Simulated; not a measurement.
# K2BrCl (Br on 50 % of the Cl sites, one arrangement): unfolded bands, part 2 of 2

Aim: the bands of K2BrCl (Br on 50 % of the Cl sites, one arrangement) unfolded onto the small cell's zone, to see what the second element does to them.

DFT, LDA, plane-wave PAW, default files, scalar-relativistic.

So far: Set-up; Relaxation; Unfolding onto the small cell.

The structure was built from a prototype and need not be the compound's stable phase.

## (3) Unfolding onto the small cell (continued)

Peaks of A(k,E) at the labelled points: for each region the eleven nearest the zero at most, each over 6 % of that point's highest, and the highest may be left out; weight and spread sum the levels within three half widths or 0.3 eV, so near peaks share levels. Peaks of the spectral function:

| point | weight on | E (eV) | A (1/eV) | weight near the peak | rms spread of levels (eV) |
| --- | --- | --- | --- | --- | --- |
| Γ | total | -0.02 | 7.113 | 2.53 | 0.075 |
| Γ | total | 4.26 | 3.16 | 0.992 | 0 |
| Γ | total | 7.6 | 9.454 | 2.964 | 0.011 |
| Γ | total | 8.48 | 6.336 | 1.956 | 0.004 |
| X | total | -0.92 | 3.118 | 1.102 | 0.106 |
| X | total | -0.56 | 2.646 | 1.47 | 0.123 |
| X | total | -0.28 | 3.328 | 1.859 | 0.139 |
| X | total | 5.74 | 3.148 | 0.993 | 0.001 |
| X | total | 7.26 | 2.669 | 0.988 | 0.048 |
| U | total | -0.8 | 5.144 | 2.366 | 0.125 |
| U | total | -0.58 | 3.368 | 2.564 | 0.151 |
| U | total | 6.48 | 3.096 | 0.983 | 0.026 |
| U | total | 8.28 | 4.967 | 1.9 | 0.048 |
| K | total | -0.8 | 5.144 | 2.366 | 0.125 |
| K | total | -0.58 | 3.368 | 2.564 | 0.151 |
| K | total | 6.48 | 3.096 | 0.983 | 0.026 |
| K | total | 8.28 | 4.967 | 1.9 | 0.048 |
| L | total | -1.32 | 3.076 | 0.963 | 0.017 |
| L | total | -0.56 | 3.445 | 1.634 | 0.108 |
| L | total | 6.56 | 2.862 | 0.995 | 0.036 |
| L | total | 7.96 | 2.285 | 0.968 | 0.075 |
| W | total | -0.68 | 6.513 | 2.583 | 0.068 |
| W | total | 7.26 | 5.807 | 1.939 | 0.029 |
| W | total | 8.38 | 3.033 | 0.937 | 0.002 |

Edge weights, by row:

| state (among the solved points) | E (eV) | k1 | k2 | k3 | weight |
| --- | --- | --- | --- | --- | --- |
| valence top | 0 | 0 | 0 | 0 | 0.721 |
| valence top | 0 | 0 | 0.5 | 0 | 0.111 |
| valence top | 0 | 0 | 0 | 0.5 | 0.111 |
| valence top | 0 | 0 | 0.5 | 0.5 | 0.039 |
| conduction bottom | 4.248 | 0 | 0 | 0 | 0.992 |

The DOS has structure finer than the step of the table below, so its rows give means over 1 eV, whole bins alone (the curve runs from -27.8 to 8.66 eV). Peaks (eV: height): total -27.3: 71.3, -12.4: 40.4, -11.0: 157, -0.5: 59.1; K 3p -11.0: 155; Cl 3p -0.6: 36.4; Br 4p -0.3: 38.4; Cl 3s -12.4: 17.3, -10.8: 3.37.

* holds the states left over by the projection beside any projected weight of its own. Table of DOS by E, zero at the valence-band maximum; means over each step; 7 of 9 lines; values in states/eV/cell:

| E (eV) | total | K 3p | Cl 3p | Br 4p | Cl 3s | Br 4s | K 4s |
| --- | --- | --- | --- | --- | --- | --- | --- |
| -27 | 15.7 | 0 | 0.00984 | 0.0148 | 6.1e-4 | 7.3e-4 | 0.0602 |
| -26 | 0 | 0 | 0 | 0 | 0 | 0 | 0 |
| -25 | 0 | 0 | 0 | 0 | 0 | 0 | 0 |
| -24 | 0 | 0 | 0 | 0 | 0 | 0 | 0 |
| -23 | 0 | 0 | 0 | 0 | 0 | 0 | 0 |
| -22 | 0 | 0 | 0 | 0 | 0 | 0 | 0 |
| -21 | 0 | 0 | 0 | 0 | 0 | 0 | 0 |
| -20 | 0 | 0 | 0 | 0 | 0 | 0 | 0 |
| -19 | 0 | 0 | 0 | 0 | 0 | 0 | 0 |
| -18 | 0 | 0 | 0 | 0 | 0 | 0 | 0 |
| -17 | 0 | 0 | 0 | 0 | 0 | 0 | 0 |
| -16 | 0 | 0 | 0 | 0 | 0 | 0 | 0 |
| -15 | 0 | 0 | 0 | 0 | 0 | 0 | 0 |
| -14 | 0 | 0 | 0 | 0 | 0 | 0 | 0 |
| -13 | 3.88 | 0.409 | 2.5e-4 | 0.00192 | 1.43 | 1.79 | 0.245 |
| -12 | 12.1 | 1.09 | 0.00316 | 0.00231 | 5.42 | 4.88 | 0.713 |
| -11 | 48.0 | 46.1 | 0.120 | 0.152 | 0.770 | 0.802 | 0.0251 |
| -10 | 0.00356 | 0.00304 | 0 | 0 | 2.0e-4 | 3.1e-4 | 0 |
| -9 | 0 | 0 | 0 | 0 | 0 | 0 | 0 |
| -8 | 0 | 0 | 0 | 0 | 0 | 0 | 0 |
| -7 | 0 | 0 | 0 | 0 | 0 | 0 | 0 |
| -6 | 0 | 0 | 0 | 0 | 0 | 0 | 0 |
| -5 | 0 | 0 | 0 | 0 | 0 | 0 | 0 |
| -4 | 0 | 0 | 0 | 0 | 0 | 0 | 0 |
| -3 | 0 | 0 | 0 | 0 | 0 | 0 | 0 |
| -2 | 0.0103 | 0 | 0.00520 | 0.00355 | 0 | 0 | 0.00149 |
| -1 | 28.7 | 0 | 18.1 | 8.77 | 0.0227 | 0.0319 | 1.26 |
| 0 | 19.3 | 0 | 4.84 | 14.1 | 0.00291 | 0.00406 | 0.0709 |
| 1 | 0 | 0 | 0 | 0 | 0 | 0 | 0 |
| 2 | 0 | 0 | 0 | 0 | 0 | 0 | 0 |
| 3 | 0 | 0 | 0 | 0 | 0 | 0 | 0 |
| 4 | 0.0503 | 0 | 3.6e-4 | 4.6e-4 | 0.00407 | 0.00569 | 0.0390 |
| 5 | 1.45 | 0 | 0.0466 | 0.0552 | 0.0911 | 0.128 | 1.08 |
| 6 | 7.14 | 0 | 0.143 | 0.157 | 0.129 | 0.172 | 2.46 |
| 7 | 17.3 | 0 | 0.247 | 0.243 | 0.0870 | 0.122 | 4.34 |
| 8 | 11.5 | 0 | 0.145 | 0.187 | 0.0181 | 0.0247 | 3.01 |

Sums over each group's atoms; a table of it gives point samples, which can step over narrow peaks. Table of DOS of the group by E, zero at the valence-band maximum; 7 of 17 lines; values in states/eV:

| E (eV) | K2: K 3p | K1: K 3p | K4: K 3p | Cl10: Cl 3p | Cl12: Cl 3p | Br9: Br 4p | Br11: Br 4p |
| --- | --- | --- | --- | --- | --- | --- | --- |
| -27.5 | 0 | 0 | 0 | 0.00663 | 0.00551 | 0.00987 | 0.00845 |
| -25.0 | 0 | 0 | 0 | 0 | 0 | 0 | 0 |
| -22.5 | 0 | 0 | 0 | 0 | 0 | 0 | 0 |
| -20.0 | 0 | 0 | 0 | 0 | 0 | 0 | 0 |
| -17.5 | 0 | 0 | 0 | 0 | 0 | 0 | 0 |
| -15.0 | 0 | 0 | 0 | 0 | 0 | 0 | 0 |
| -12.5 | 1.08 | 0.331 | 0.702 | 0.00285 | 0.00175 | 0.00579 | 0.00443 |
| -10.0 | 0 | 0 | 0 | 0 | 0 | 0 | 0 |
| -7.5 | 0 | 0 | 0 | 0 | 0 | 0 | 0 |
| -5.0 | 0 | 0 | 0 | 0 | 0 | 0 | 0 |
| -2.5 | 0 | 0 | 0 | 0 | 0 | 0 | 0 |
| 0.0 | 0 | 0 | 0 | 0.267 | 0.569 | 1.78 | 5.24 |
| 2.5 | 0 | 0 | 0 | 0 | 0 | 0 | 0 |
| 5.0 | 0 | 0 | 0 | 0.00485 | 0.00506 | 0.00584 | 0.00612 |
| 7.5 | 0 | 0 | 0 | 0.117 | 0.129 | 0.132 | 0.140 |

This run's widths, added to any smearing of the DOS itself: Gaussian 0.1 eV, Lorentzian 0.1 eV plus 0.08 an eV of depth. The intensity by binding energy, zero at the valence-band maximum; values in % of the maximum within 13 eV:

| binding energy (eV) | 21.2 eV | 40.8 eV | 150 eV | 1486.7 eV | 8047.8 eV |
| --- | --- | --- | --- | --- | --- |
| -1 | 0.931 | 1.08 | 0.825 | 1.14 | 1.10 |
| 0 | 25.6 | 26.6 | 12.0 | 28.5 | 30.5 |
| 1 | 54.0 | 52.9 | 46.1 | 46.8 | 36.8 |
| 2 | 1.52 | 1.77 | 1.57 | 1.75 | 1.52 |
| 3 | 0.434 | 0.766 | 0.792 | 0.870 | 0.808 |
| 4 | 0.207 | 0.644 | 0.748 | 0.793 | 0.747 |
| 5 | 0.121 | 0.715 | 0.886 | 0.908 | 0.845 |
| 6 | 0.0795 | 0.929 | 1.19 | 1.18 | 1.07 |
| 7 | 0.0563 | 1.37 | 1.77 | 1.71 | 1.48 |
| 8 | 0.0419 | 2.33 | 3.03 | 2.84 | 2.32 |
| 9 | 0.0324 | 5.00 | 6.51 | 5.89 | 4.41 |
| 10 | - | 17.3 | 22.5 | 19.6 | 12.8 |
| 11 | - | 75.6 | 98.7 | 83.2 | 49.0 |
| 12 | - | 23.5 | 29.1 | 36.7 | 51.0 |
| 13 | - | 10.3 | 12.4 | 19.1 | 32.4 |
| 14 | - | 3.36 | 4.22 | 5.59 | 8.19 |
| 15 | - | 1.70 | 2.21 | 2.76 | 3.72 |
| 16 | - | 1.03 | 1.41 | 1.75 | 2.28 |
| 17 | - | 0.701 | 1.01 | 1.29 | 1.69 |
| 18 | - | 0.507 | 0.800 | 1.07 | 1.44 |
| 19 | - | 0.384 | 0.687 | 0.992 | 1.38 |
| 20 | - | 0.302 | 0.642 | 1.01 | 1.47 |
| 21 | - | 0.243 | 0.656 | 1.13 | 1.71 |
| 22 | - | 0.201 | 0.741 | 1.38 | 2.17 |
| 23 | - | 0.168 | 0.937 | 1.88 | 3.03 |
| 24 | - | 0.143 | 1.36 | 2.87 | 4.73 |
| 25 | - | 0.123 | 2.34 | 5.13 | 8.56 |
| 26 | - | 0.107 | 4.96 | 11.1 | 18.6 |
| 27 | - | - | 10.4 | 23.4 | 39.4 |

Maxima picked by a test of local sharpness, so broad peaks and shoulders can be missing; peaks within 0.45 eV of a curve's cut are left out. Valence peaks, by row:

| photon energy (eV) | binding energy (eV) | height (% of the maximum within 13 eV) | main shell | its share (%) |
| --- | --- | --- | --- | --- |
| 21.2 | 0.4649 | 100 | Br 4p | 58.64 |
| 40.8 | 10.96 | 76.56 | K 3p | 96.03 |
| 40.8 | 0.4649 | 100 | Br 4p | 61.85 |
| 150 | 27.31 | 11.05 | K 3s | 98.86 |
| 150 | 10.96 | 100 | K 3p | 96.83 |
| 150 | 0.5649 | 72.82 | Cl 3p | 80.82 |
| 1487 | 27.31 | 24.98 | K 3s | 99.44 |
| 1487 | 12.31 | 39.01 | Cl 3s | 35.13 |
| 1487 | 10.96 | 84.2 | K 3p | 90.88 |
| 1487 | 0.4149 | 100 | Br 4p | 77.04 |
| 8048 | 27.31 | 42.05 | K 3s | 99.64 |
| 8048 | 12.36 | 65.6 | Br 4s | 60.26 |
| 8048 | 10.96 | 49.37 | K 3p | 66.75 |
| 8048 | 0.3649 | 100 | Br 4p | 92.64 |

Shapes are the site's partial DOS without matrix elements, which overweights lines from ligand s bands. The intensity by emission energy less the core level's binding energy, zero at the valence-band maximum; read off at these points; 7 of 10 lines; values in % of the unpolarised maximum:

| emission energy less the core level's binding energy (eV) | Br K-beta valence | Br K-beta valence, E along x | Br K-beta valence, E along y | Br K-beta valence, E along z | Br L3-N1 | Cl K-beta | Cl K-beta, E along x |
| --- | --- | --- | --- | --- | --- | --- | --- |
| -27.0 | 0.300 | 0.300 | 0.300 | 0.300 | 0.585 | 0.0481 | 0.0481 |
| -26.0 | 0.315 | 0.315 | 0.315 | 0.315 | 0.673 | 0.0442 | 0.0442 |
| -25.0 | 0.330 | 0.329 | 0.330 | 0.330 | 0.780 | 0.0421 | 0.0421 |
| -24.0 | 0.350 | 0.350 | 0.350 | 0.350 | 0.916 | 0.0431 | 0.0431 |
| -23.0 | 0.377 | 0.377 | 0.377 | 0.377 | 1.09 | 0.0458 | 0.0458 |
| -22.0 | 0.410 | 0.410 | 0.410 | 0.410 | 1.33 | 0.0496 | 0.0496 |
| -21.0 | 0.450 | 0.450 | 0.450 | 0.450 | 1.65 | 0.0544 | 0.0544 |
| -20.0 | 0.498 | 0.498 | 0.498 | 0.498 | 2.10 | 0.0602 | 0.0602 |
| -19.0 | 0.554 | 0.554 | 0.554 | 0.554 | 2.76 | 0.0672 | 0.0672 |
| -18.0 | 0.623 | 0.623 | 0.623 | 0.623 | 3.80 | 0.0758 | 0.0758 |
| -17.0 | 0.707 | 0.707 | 0.707 | 0.707 | 5.54 | 0.0865 | 0.0865 |
| -16.0 | 0.812 | 0.812 | 0.812 | 0.812 | 8.81 | 0.100 | 0.100 |
| -15.0 | 0.948 | 0.948 | 0.948 | 0.948 | 15.9 | 0.119 | 0.119 |
| -14.0 | 1.13 | 1.13 | 1.13 | 1.13 | 34.7 | 0.148 | 0.148 |
| -13.0 | 1.40 | 1.40 | 1.40 | 1.40 | 80.5 | 0.203 | 0.202 |
| -12.0 | 1.78 | 1.78 | 1.78 | 1.78 | 92.9 | 0.342 | 0.342 |
| -11.0 | 2.16 | 2.16 | 2.16 | 2.16 | 51.8 | 0.557 | 0.557 |
| -10.0 | 2.39 | 2.39 | 2.39 | 2.39 | 25.3 | 0.415 | 0.415 |
| -9.0 | 2.70 | 2.70 | 2.70 | 2.70 | 12.4 | 0.366 | 0.366 |
| -8.0 | 3.29 | 3.29 | 3.29 | 3.29 | 7.12 | 0.427 | 0.427 |
| -7.0 | 4.25 | 4.25 | 4.25 | 4.25 | 4.64 | 0.556 | 0.555 |
| -6.0 | 5.81 | 5.82 | 5.81 | 5.81 | 3.27 | 0.779 | 0.779 |
| -5.0 | 8.49 | 8.49 | 8.48 | 8.48 | 2.43 | 1.19 | 1.19 |
| -4.0 | 13.5 | 13.5 | 13.5 | 13.5 | 1.90 | 2.07 | 2.06 |
| -3.0 | 24.1 | 24.2 | 24.1 | 24.1 | 1.56 | 4.53 | 4.52 |
| -2.0 | 48.8 | 48.8 | 48.8 | 48.8 | 1.47 | 18.0 | 18.0 |
| -1.0 | 89.4 | 89.4 | 89.5 | 89.5 | 1.75 | 89.4 | 89.5 |
| -0.4 | 99.7 | 99.7 | 99.8 | 99.8 | 1.50 | 86.6 | 86.8 |
| 0.0 | 91.9 | 91.9 | 91.9 | 91.9 | 1.23 | 50.4 | 50.4 |
| 1.0 | 50.3 | 50.3 | 50.3 | 50.3 | 0.823 | 8.28 | 8.27 |

Sums over each group's atoms; left-over states aren't shared out by site. Site centres, by row:

| group | element | shell | occupied states | centre of occupied part (eV) | centre up to the window's top (eV) |
| --- | --- | --- | --- | --- | --- |
| K1 | K | 3s | 3.978 | -27.3 | -27.3 |
| K1 | K | 4s | 0.5772 | -6.236 | 4.657 |
| K1 | K | 3p | 11.91 | -11.01 | -11.01 |
| K2 | K | 3s | 7.956 | -27.3 | -27.3 |
| K2 | K | 4s | 1.191 | -6.364 | 4.594 |
| K2 | K | 3p | 23.81 | -11.01 | -11.01 |
| K4 | K | 3s | 3.977 | -27.3 | -27.3 |
| K4 | K | 4s | 0.6133 | -6.477 | 4.531 |
| K4 | K | 3p | 11.9 | -11.02 | -11.02 |
| Br9 | Br | 4s | 3.753 | -12.26 | -11.2 |
| Br9 | Br | 4p | 11.51 | -0.655 | -0.4479 |
| Cl10 | Cl | 3s | 3.82 | -12.27 | -11.49 |
| Cl10 | Cl | 3p | 11.56 | -0.8907 | -0.699 |
| Br11 | Br | 4s | 3.762 | -12.11 | -11.09 |
| Br11 | Br | 4p | 11.51 | -0.4883 | -0.2834 |
| Cl12 | Cl | 3s | 3.825 | -12.09 | -11.35 |
| Cl12 | Cl | 3p | 11.56 | -0.7081 | -0.5183 |

Window up to 8.7 eV. Shell moments, by row:

| element | shell | occupied states an atom | centre of occupied part (eV) | rms width of occupied part (eV) | centre up to the window's top (eV) | rms width up to the window's top (eV) |
| --- | --- | --- | --- | --- | --- | --- |
| K | 3s | 1.989 | -27.3 | 0.07223 | -27.3 | 0.07223 |
| K | 4s | 0.2977 | -6.362 | 6.519 | 4.594 | 5.788 |
| K | 3p | 5.952 | -11.01 | 0.2734 | -11.01 | 0.2734 |
| K | 4p* | 0.09776 | -0.7352 | 1.18 | 7.098 | 1.558 |
| Br | 4s | 1.879 | -12.19 | 0.9402 | -11.14 | 4.344 |
| Br | 4p | 5.755 | -0.5717 | 1.147 | -0.3657 | 1.672 |
| Cl | 3s | 1.911 | -12.18 | 0.8209 | -11.42 | 3.737 |
| Cl | 3p | 5.779 | -0.7994 | 0.9722 | -0.6087 | 1.537 |

Recipe: projected DOS times atomic cross section and asymmetry factor (unpolarised light, 45° from the beam), occupied states only, Fermi edge at 300 K, a Lorentzian width of 0.1 eV growing by 0.08 eV per eV of binding energy, and a resolution of 0.1 eV. Curves are cut 10 eV under the photon energy, above any shell that the free atom's threshold puts out of reach, or at the lower edge of the window: 9.9 eV at 21.2 eV, 26.3 eV at 40.8 eV, 27.9 eV at 150 eV, 27.9 eV at 1486.7 eV and 27.9 eV at 8047.8 eV. A star in tables and legends marks shells that hold the states left over by the projection (0.4 % of the filled ones), a stand-in for orbitals that the files don't project on. Matrix elements of the solid and inelastic losses aren't modelled, nor non-dipole terms, which matter above 3 keV.

Share of each shell in the spectrum's area (%), by photon energy:

| shell | 21.2 eV | 40.8 eV | 150 eV | 1486.7 eV | 8047.8 eV |
| --- | --- | --- | --- | --- | --- |
| K 3s | 0.0 | 0.0 | 9.3 | 17.5 | 27.5 |
| K 3p | 0.0 | 51.0 | 58.2 | 38.2 | 15.3 |
| Br 4s | 0.0 | 2.1 | 2.9 | 8.2 | 22.3 |
| Br 4p | 53.6 | 23.0 | 5.9 | 18.8 | 20.1 |
| Cl 3s | 0.0 | 6.3 | 5.0 | 8.3 | 11.6 |
| Cl 3p | 46.3 | 17.2 | 18.6 | 8.8 | 3.0 |

Cross sections used, in Mb an electron:

| shell | 21.2 eV | 40.8 eV | 150 eV | 1486.7 eV | 8047.8 eV |
| --- | --- | --- | --- | --- | --- |
| K 3s | - | - | 0.11 | 0.0019 | 3.5e-5 |
| K 3p | - | 0.19 | 0.13 | 8.2e-4 | 3.4e-6 |
| Br 4s | - | 0.062 | 0.046 | 0.0013 | 3.9e-5 |
| Br 4p | 3.2 | 0.20 | 0.026 | 8.7e-4 | 9.9e-6 |
| Cl 3s | - | 0.19 | 0.079 | 0.0012 | 2.0e-5 |
| Cl 3p | 2.7 | 0.12 | 0.088 | 3.8e-4 | 1.4e-6 |

States with weight above 0.08 nearest the zero at Γ of the zone, within the window kept, -1.4 to 8.8 eV (levels that the program groups as degenerate share a row):

| E (eV) | weight, total |
| --- | --- |
| -0.67 | 0.10 |
| -0.55 | 0.12 |
| -0.33 | 0.14 |
| -0.07 | 0.84 |
| -0.03 | 0.80 |
| 0.00 | 0.72 |
| 4.25 | 0.99 |
| 7.59 | 0.99 |
| 7.59 | 0.99 |
| 7.60 | 0.98 |

States with weight above 0.08 nearest the zero at X of the zone, within the window kept, -1.4 to 8.8 eV (levels that the program groups as degenerate share a row):

| E (eV) | weight, total |
| --- | --- |
| -0.94 | 0.46 |
| -0.90 | 0.46 |
| -0.64 | 0.18 |
| -0.58 | 0.24 |
| -0.53 | 0.11 |
| -0.39 | 0.45 |
| -0.29 | 0.26 |
| -0.23 | 0.23 |
| -0.22 | 0.29 |
| 5.72 | 0.49 |

States with weight above 0.08 nearest the zero at U of the zone, within the window kept, -1.4 to 8.8 eV (levels that the program groups as degenerate share a row):

| E (eV) | weight, total |
| --- | --- |
| -0.82 | 0.73 |
| -0.78 | 0.76 |
| -0.62 | 0.13 |
| -0.57 | 0.22 |
| -0.56 | 0.21 |
| -0.52 | 0.13 |
| -0.44 | 0.11 |
| -0.24 | 0.23 |
| 6.47 | 0.97 |
| 8.21 | 0.87 |

States with weight above 0.08 nearest the zero at K of the zone, within the window kept, -1.4 to 8.8 eV (levels that the program groups as degenerate share a row):

| E (eV) | weight, total |
| --- | --- |
| -0.82 | 0.73 |
| -0.78 | 0.76 |
| -0.62 | 0.13 |
| -0.57 | 0.22 |
| -0.56 | 0.21 |
| -0.52 | 0.13 |
| -0.44 | 0.11 |
| -0.24 | 0.23 |
| 6.47 | 0.97 |
| 8.21 | 0.87 |

The largest force component on a free atom is 0.013 eV/Å, so the atoms are at rest for these settings too.

## (4) Summary of results

```
least gap of the main run, on its meshes and path                                                       : 4.25 eV
valence top among the solved points                                                                     : 0.00 eV, weight 0.72 at (0.00, 0.00, 0.00) of the small cell's zone
conduction bottom among the solved points                                                               : 4.25 eV, weight 0.99 at (0.00, 0.00, 0.00) of the small cell's zone
weight of the stored levels near the edges (6 eV each way at most) held by levels of under half a state : 46 %, in 18.6 levels a point
strongest listed peak within 13 eV of the zero, at 1486.7 eV                                            : 0.4 eV binding, mostly Br 4p
strongest listed peak within 13 eV of the zero, at 21.2 eV                                              : 0.5 eV binding, mostly Br 4p
```

What this shows: In K2BrCl (Br on 50 % of the Cl sites, one arrangement), 39 % of the unfolded weight of the stored levels near the edges (6 eV each way at most) lies in levels of weight 0.8 or more, which follow one band of the small cell, and 46 % in levels under 0.5; close or degenerate levels can share a band's weight without a visible splitting, and the cell has a gap of 4.25 eV. At 21.2 eV the valence spectrum has its highest listed peak within 9.45 eV at 0.5 eV (Br 4p). At 1486.7 eV the valence spectrum has its highest listed peaks within 13 eV at 0.4 eV (Br 4p), 11.0 eV (K 3p) and 12.3 eV (mixed, Cl 3s leading). The shell named is the one with most of the intensity, cross sections included, not always the one with most states there. In the main run, from 1486.7 eV towards hard X-rays the Br 4s share grows by 14 points, as its cross section falls more slowly with photon energy than those of the shells it gains on. The spectra rest on a 4×4×4 mesh, so closely spaced maxima can be ripples of the mesh. Semilocal Kohn–Sham gaps are too small. Point labels of the unfolded spectra are those of the small cell's ideal zone; band tables of other cells use their own zones, and a strained cell shifts the points a little. One cell of 16 atoms and one direction of each star were sampled; over many such cells the split levels would merge into broadened bands.

Run times and hardware (LDA, K2BrCl, 16 atoms, k-mesh 4×4×4, cutoff 420 eV), all on 4 threads of Intel Xeon Platinum 8259CL at 2.50GHz (Skylake/Cascade Lake), shared host:

| run | wall time |
| --- | --- |
| relaxation of atoms | 26 s |
| SCF, states at listed k-points, fields at the nuclei and DOS | 48 s |

[Logs are printed without paths, hosts, clocks, repeated set-up lines and the standing remarks that a program may print on its own settings, such as how far it seeks lower states.]

[Hosts, paths, dates, database ids (printed as entryN), source tags and the programs' standing remarks are cut or masked in the printed files.]

[Maps of the electrostatic potential energy from the program leave out the sawtooth potential of an applied field or a dipole correction, so their vacuum need not be flat; work functions include it.]
